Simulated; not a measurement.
```cif
data_cr17au12
_symmetry_space_group_name_H-M 'P 1'
_symmetry_Int_Tables_number 1
_cell_length_a 2.8839
_cell_length_b 2.8839
_cell_length_c 63.9994
_cell_angle_alpha 90.000
_cell_angle_beta 90.000
_cell_angle_gamma 90.000
_cell_volume 532.28
loop_
_atom_site_label
_atom_site_type_symbol
_atom_site_fract_x
_atom_site_fract_y
_atom_site_fract_z
_atom_site_occupancy
Cr1 Cr 0.00000 0.00000 0.10938 1
Cr2 Cr 0.50000 0.50000 0.13191 1
Cr3 Cr 0.00000 0.00000 0.15444 1
Cr4 Cr 0.50000 0.50000 0.17697 1
Cr5 Cr 0.00000 0.00000 0.19950 1
Cr6 Cr 0.50000 0.50000 0.22203 1
Cr7 Cr 0.00000 0.00000 0.24456 1
Cr8 Cr 0.50000 0.50000 0.26709 1
Cr9 Cr 0.00000 0.00000 0.28962 1
Cr10 Cr 0.50000 0.50000 0.31215 1
Cr11 Cr 0.00000 0.00000 0.33468 1
Cr12 Cr 0.50000 0.50000 0.35721 1
Cr13 Cr 0.00000 0.00000 0.37974 1
Cr14 Cr 0.50000 0.50000 0.40228 1
Cr15 Cr 0.00000 0.00000 0.42481 1
Cr16 Cr 0.50000 0.50000 0.44734 1
Cr17 Cr 0.00000 0.00000 0.46987 1
Au18 Au 0.00000 0.00000 0.54018 1
Au19 Au 0.50000 0.50000 0.57204 1
Au20 Au 0.00000 0.00000 0.60390 1
Au21 Au 0.50000 0.50000 0.63576 1
Au22 Au 0.00000 0.00000 0.66761 1
Au23 Au 0.50000 0.50000 0.69947 1
Au24 Au 0.00000 0.00000 0.73133 1
Au25 Au 0.50000 0.50000 0.76319 1
Au26 Au 0.00000 0.00000 0.79505 1
Au27 Au 0.50000 0.50000 0.82691 1
Au28 Au 0.00000 0.00000 0.85877 1
Au29 Au 0.50000 0.50000 0.89062 1
_calc_subject 'Cr(100) / 4.5 Å vacuum / Au(100): current against voltage'
_calc_method 'plane-wave DFT, PBEsol, PAW files; density and current solved under bias between two reservoirs (Landauer), atoms on ideal sites; PAW set soft_1 (and 1 further level or step)'
_calc_program 'unnamed code'
_calc_settings_of_one_run 'cutoff 420 eV, 7×7×1 k-mesh, Fermi-Dirac occupations, smearing width 0.1 eV, left face Cr(100), right face Au(100), gap 4.5 A, plane to plane, PAW set soft 1'
_calc_cost '1 run, 30 min in all on 4 threads of Arm Neoverse V1, shared host (the runs of this entry)'
_calc_notes 'This run has no spin polarisation, although Cr can carry a moment. The program’s warnings: xc potential rough in thin density. Spin-orbit coupling is left out, which matters for Au. The runs have no spin polarisation, although Cr can order magnetically, which would change the channels.'
_calc_conductance_at_0_v '1.2e14 S/m²'
_calc_current_density_at_minus_1p6_v '-2.47e14 A/m²'
_calc_current_density_at_minus_0p8_v '-1.32e14 A/m²'
_calc_current_density_at_0p8_v '8.12e13 A/m²'
_calc_current_density_at_1p6_v '1.58e14 A/m²'
_calc_voltage_drop_at_1p6_v '1.43 V'
```

[Logs are printed without paths, hosts, clocks, repeated set-up lines and the standing remarks that a program may print on its own settings, such as how far it seeks lower states.]

[Hosts, paths, dates, database ids (printed as entryN), source tags and the programs' standing remarks are cut or masked in the printed files.]
